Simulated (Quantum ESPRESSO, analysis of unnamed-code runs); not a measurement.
# Li2O (Fm-3m):In_Li, the line between charges +1/0 (Quantum ESPRESSO), part 2 of 2

How strongly does a change of charge (+1/0) at In_Li couple to the lattice of Li2O (Fm-3m)? Model: a cell of 96 host atoms with 1 Li taken out and 1 In put in.

Quantum ESPRESSO 7.5; Quantum ESPRESSO plane-wave DFT, LDA, GBRV 1.5 LDA potentials; two charge states of a defect supercell and the line between their minima.

So far: The structure; Relaxation at charge +1.

### Step 3. Relaxation at charge 0

Level of this step: Quantum ESPRESSO plane-wave DFT, LDA, GBRV 1.5 LDA potentials; relaxation of all atoms of a defect supercell at fixed charge in a uniform background (Quantum ESPRESSO).

The state with one electron more starts from the ideal cell with other random displacements.

The input, pw.in:

```
&CONTROL
  calculation = 'relax'
  prefix = 'pwscf'
  outdir = './tmp'
  pseudo_dir = './pseudo'
  tprnfor = .true.
  disk_io = 'low'
  nstep = 90
  forc_conv_thr = 0.00047
  etot_conv_thr = 0.0001
/
&SYSTEM
  ibrav = 0
  nat = 96
  ntyp = 3
  ecutwfc = 45
  ecutrho = 360
  nbnd = 205
  occupations = 'smearing'
  smearing = 'fd'
  degauss = 0.00073499
  nosym = .true.
/
&ELECTRONS
  conv_thr = 1d-07
  electron_maxstep = 100
  mixing_beta = 0.5
/
&IONS
  ion_dynamics = 'bfgs'
/
ATOMIC_SPECIES
Li     6.9400 li_lda_v1.4.uspp.F.UPF
In   114.8180 in_lda_v1.4.uspp.F.UPF
O     15.9990 o_lda_v1.2.uspp.F.UPF
CELL_PARAMETERS angstrom
   8.9952504604    0.0000000000    0.0000000000
   0.0000000000    8.9952504604    0.0000000000
   0.0000000000    0.0000000000    8.9952504604
ATOMIC_POSITIONS angstrom
Li     1.1353291303    1.1309481112    3.3767016649
Li     1.1118279358    3.3887599914    1.1066400910
[... 1 atom line left out ...]
In     3.3592210357    3.3877316838    3.3850391140
[... 15 atom lines left out ...]
Li     3.3823185428    3.3708546325    5.6152368536
[... 3 atom lines left out ...]
O      2.2330588577    2.2328189148    4.4988316319
[... 10 atom lines left out ...]
O      2.2550232700    4.4854470605    2.2559895226
[... 22 atom lines left out ...]
O      4.4984624952    2.2463778561    2.2539878917
[... 34 atom lines left out ...]
O      4.5250924835    4.5058309911    4.5426169778
[... 2 atom lines left out ...]
O      6.7414711524    6.7671667373    4.4871079985
K_POINTS gamma
```

On the command line:

```
OMP_NUM_THREADS=1 mpirun -n 4 pw.x -in pw.in > pw.out
```

What it wrote:

```text
[shortened: banners, details of potentials and solvers, and blank lines are left out]
[banner, memory and clock lines left out]
     gamma-point specific algorithms are used
     one sub-group per band group will be used
     bravais-lattice index     =            0
     lattice parameter (alat)  =      16.9986  a.u.
     unit-cell volume          =    4911.7514 (a.u.)^3
     number of atoms/cell      =           96
     number of atomic types    =            3
     number of electrons       =       394.00
     number of Kohn-Sham states=          205
     kinetic-energy cutoff     =      45.0000  Ry
     charge density cutoff     =     360.0000  Ry
     scf convergence threshold =      1.0E-07
     mixing beta               =       0.5000
     number of iterations used =            8  plain     mixing
     energy convergence thresh.=      1.0E-04
     force convergence thresh. =      4.7E-04
     Exchange-correlation= SLA  PZ   NOGX NOGC
                           (   1   1   0   0   0   0   0)
     nstep                     =           90
     crystal axes: (cart. coord. in units of alat)
               a(1) = (   1.000000   0.000000   0.000000 )
               a(2) = (   0.000000   1.000000   0.000000 )
               a(3) = (   0.000000   0.000000   1.000000 )
     PseudoPot. # 1 for Li read from file:
     li_lda_v1.4.uspp.F.UPF
     Pseudo is Ultrasoft, Zval =  3.0
     PseudoPot. # 2 for In read from file:
     in_lda_v1.4.uspp.F.UPF
     Pseudo is Ultrasoft + core correction, Zval = 13.0
[...]
PseudoPot. # 3 for O  read from file:
     o_lda_v1.2.uspp.F.UPF
     Pseudo is Ultrasoft + core correction, Zval =  6.0
[...]
Total force =     0.003457     Total SCF correction =     0.000036
[...]
number of scf cycles    =  16
     number of bfgs steps    =  15
     energy             old  =   -2075.6380466804 Ry
     energy             new  =   -2075.6380793748 Ry
     CASE: energy            _new < energy            _old
     new trust radius        =       0.0029053146 bohr
[...]
ATOMIC_POSITIONS (angstrom)
Li               1.0835260651        1.0848862701        3.4147919425
[...]
Self-consistent Calculation
     iteration #  1     ecut=    45.00 Ry     beta= 0.50
     total energy              =   -2075.63809473 Ry
     estimated scf accuracy    <       0.00000589 Ry
     iteration #  2     ecut=    45.00 Ry     beta= 0.50
[...]
total energy              =   -2075.63809613 Ry
     estimated scf accuracy    <          2.5E-09 Ry
     iteration #  7     ecut=    45.00 Ry     beta= 0.50
[...]
k = 0.0000 0.0000 0.0000 ( 12587 PWs)   bands (ev):
   -38.6116 -38.5921 -38.5915 -38.5543 -38.5529 -38.5525 -38.3503 -38.3358
[...]
the Fermi energy is     6.9664 ev
!    total energy              =   -2075.63809613 Ry
     estimated scf accuracy    <          4.0E-10 Ry
[...]
convergence has been achieved in   7 iterations
     Forces acting on atoms (cartesian axes, Ry/au):
     atom    1 type  1   force =     0.00000684    0.00006173    0.00010166
[...]
Total force =     0.002491     Total SCF correction =     0.000039
[...]
bfgs converged in  17 scf cycles and  16 bfgs steps
[...]
End of BFGS Geometry Optimization
     Final energy             =   -2075.6380961331 Ry
[...]
ATOMIC_POSITIONS (angstrom)
Li               1.0835260651        1.0848862701        3.4147919425
```

The steps of the relaxation:

```
step  energy less that of the first step (eV)
   0                                   0.0000
   1                                  -1.6822
   2                                  -2.8014
   3                                  -3.0352
   4                                  -3.1565
   5                                  -3.2339
   6                                  -3.2628
   7                                  -3.2794
   8                                  -3.2889
   9                                  -3.2969
  10                                  -3.3018
  11                                  -3.3051
  12                                  -3.3078
  13                                  -3.3097
  14                                  -3.3107
  15                                  -3.3112
  16                                  -3.3114
```

The atoms that moved most (Å):

```
atom      dx      dy      dz  length
 O35  -0.181   0.171  -0.183   0.309
 O58   0.160  -0.169  -0.175   0.292
 O24  -0.154  -0.168   0.163   0.280
 O93   0.154   0.166   0.135   0.264
Li20   0.002   0.005   0.174   0.174
Li89   0.109   0.085   0.089   0.165
Li54   0.163   0.009   0.010   0.163
Li17  -0.089  -0.092   0.096   0.160
```

Levels next to the filling edge at the end (bands from 1, the run's own zero):

```
spin  band  energy (eV)  filled by count
both   193        2.889              yes
both   194        3.343              yes
both   195        3.344              yes
both   196        3.347              yes
both   197        6.341              yes
both   198        7.989               no
both   199        7.997               no
both   200        8.011               no
both   201        9.378               no
both   202        9.383               no
```

From the first step to the last the energy fell by 3.311 eV, and the largest move was 0.31 Å (O35).

### Step 4. Single points along the line

The straight line between the two minima reduces the change of structure to one coordinate; points past both ends test how harmonic the wells are.

R(λ) = R₀ + λ (R₁ − R₀), centre of mass held: λ = 0 is the minimum of charge 0, λ = 1 that of charge +1. One of the runs, charge +1 at λ = 0:

The input, pw.in:

```
&CONTROL
  calculation = 'scf'
  prefix = 'pwscf'
  outdir = './tmp'
  pseudo_dir = './pseudo'
  tprnfor = .true.
  disk_io = 'low'
/
&SYSTEM
  ibrav = 0
  nat = 96
  ntyp = 3
  ecutwfc = 45
  ecutrho = 360
  nbnd = 205
  occupations = 'smearing'
  smearing = 'fd'
  degauss = 0.00073499
  nspin = 2
  starting_magnetization(1) = 0.1667
  starting_magnetization(2) = 0.0385
  starting_magnetization(3) = 0.0833
  tot_magnetization = 1
  tot_charge = 1
  nosym = .true.
/
&ELECTRONS
  conv_thr = 1d-07
  electron_maxstep = 100
  mixing_beta = 0.3
  startingpot = 'file'
  startingwfc = 'file'
/
ATOMIC_SPECIES
Li     6.9400 li_lda_v1.4.uspp.F.UPF
In   114.8180 in_lda_v1.4.uspp.F.UPF
O     15.9990 o_lda_v1.2.uspp.F.UPF
CELL_PARAMETERS angstrom
   8.9952504604    0.0000000000    0.0000000000
   0.0000000000    8.9952504604    0.0000000000
   0.0000000000    0.0000000000    8.9952504604
ATOMIC_POSITIONS angstrom
Li     1.0835260651    1.0848862701    3.4147919425
Li     1.0881956703    3.4099858383    1.0836471936
[... 1 atom line left out ...]
In     3.3737844451    3.3755304175    3.3806427755
[... 3 atom lines left out ...]
Li     3.3747811390    3.3648151401    0.9667179690
[... 15 atom lines left out ...]
O      2.0787770445    2.0646694664    4.6613533575
[... 10 atom lines left out ...]
O      2.0741301675    4.6562970715    2.0733822553
[... 22 atom lines left out ...]
O      4.6588937342    2.0773004131    2.0788468725
[... 34 atom lines left out ...]
O      4.6795772672    4.6720868315    4.6775521539
[... 2 atom lines left out ...]
O      6.7785289047    6.7750235570    4.5091295649
K_POINTS gamma
```

What it wrote:

```text
[shortened: banners, details of potentials and solvers, and blank lines are left out]
[banner, memory and clock lines left out]
     gamma-point specific algorithms are used
     one sub-group per band group will be used
     bravais-lattice index     =            0
     lattice parameter (alat)  =      16.9986  a.u.
     unit-cell volume          =    4911.7514 (a.u.)^3
     number of atoms/cell      =           96
     number of atomic types    =            3
     number of electrons       =       393.00 (up: 197.00, down: 196.00)
     number of Kohn-Sham states=          205
     kinetic-energy cutoff     =      45.0000  Ry
     charge density cutoff     =     360.0000  Ry
     scf convergence threshold =      1.0E-07
     mixing beta               =       0.3000
     number of iterations used =            8  plain     mixing
     Exchange-correlation= SLA  PZ   NOGX NOGC
                           (   1   1   0   0   0   0   0)
     crystal axes: (cart. coord. in units of alat)
[...]
total energy              =   -2075.96334737 Ry
     estimated scf accuracy    <      12.21122653 Ry
     total magnetization       =     1.00 Bohr mag/cell
[...]
iteration # 12     ecut=    45.00 Ry     beta= 0.30
[...]
k = 0.0000 0.0000 0.0000 ( 12587 PWs)   bands (ev):
   -38.9908 -38.9810 -38.9749 -38.9601 -38.9520 -38.9495 -38.2882 -38.2658
[...]
k = 0.0000 0.0000 0.0000 ( 12587 PWs)   bands (ev):
   -38.9873 -38.9774 -38.9715 -38.9569 -38.9491 -38.9466 -38.2878 -38.2656
[...]
the spin up/dw Fermi energies are     7.0232    3.9489 ev
!    total energy              =   -2076.07245250 Ry
     estimated scf accuracy    <       0.00000008 Ry
[...]
total magnetization       =     1.00 Bohr mag/cell
     absolute magnetization    =     1.06 Bohr mag/cell
     convergence has been achieved in  12 iterations
     Forces acting on atoms (cartesian axes, Ry/au):
     atom    1 type  1   force =    -0.00800923   -0.00790556   -0.00476153
[...]
Total force =     0.170091     Total SCF correction =     0.000530
```

Energies over each state's relaxed minimum (eV):

```
   λ  Q (amu½ Å)  charge +1  charge 0
-0.5      -0.611     1.2784    0.1363
   0       0.000     0.5830    0.0000
0.33       0.403     0.2658    0.0608
0.67       0.819     0.0653    0.2470
   1       1.222     0.0000    0.5449
 1.5       1.833     0.1610    1.2127
```

### Step 5. Configuration-coordinate diagram

Each curve is fitted by a parabola E = ½ Ω² Q² through its minimum; S = relaxation energy / ħΩ.

ΔQ = 1.222 amu½ Å, ΔR = 0.343 Å, modal mass 12.7 amu.

```
    state  ħΩ (meV)  relaxation energy (eV)      S  largest miss (meV)
charge +1      56.6                   0.583  10.30                18.0
 charge 0      55.0                   0.545   9.91                 4.6
```

### Step 6. Outcome

| Quantity | Value |
| --- | --- |
| ΔQ | 1.22 amu½ Å |
| relaxation energy of charge plus 1 | 0.58 eV |
| relaxation energy of charge 0 | 0.54 eV |
| Huang–Rhys factor of charge 0 | 9.9 |

What this shows: The change of charge moves the atoms by ΔQ = 1.22 amu½ Å, and the cell's lattice takes up 0.58 eV (charge +1) and 0.54 eV (charge 0). From the minimum of charge 0 to that of charge +1 the largest moves are 0.11 to 0.14 Å, by 4 O atoms, 2.2 to 2.3 Å from the defect's centre. These are differences at fixed charge from uncorrected cell energies; ions beyond the cell can't answer, so in an ionic host they are too small. No level is placed here, since that needs the host's edges and a correction. Limits: one start from small random displacements, which can miss a deeper distorted minimum; one cell of 96 atoms at the zone centre, images 9.0 Å apart; that one point can miss the host's band edges, so a level near an edge may be bound by the sampling alone; LDA makes the gap too small and tends to spread out bound carriers.

[Logs are printed without paths, hosts, clocks, repeated set-up lines and the standing remarks that a program may print on its own settings, such as how far it seeks lower states.]

[Hosts, paths, dates, database ids (printed as entryN), source tags and the programs' standing remarks are cut or masked in the printed files.]
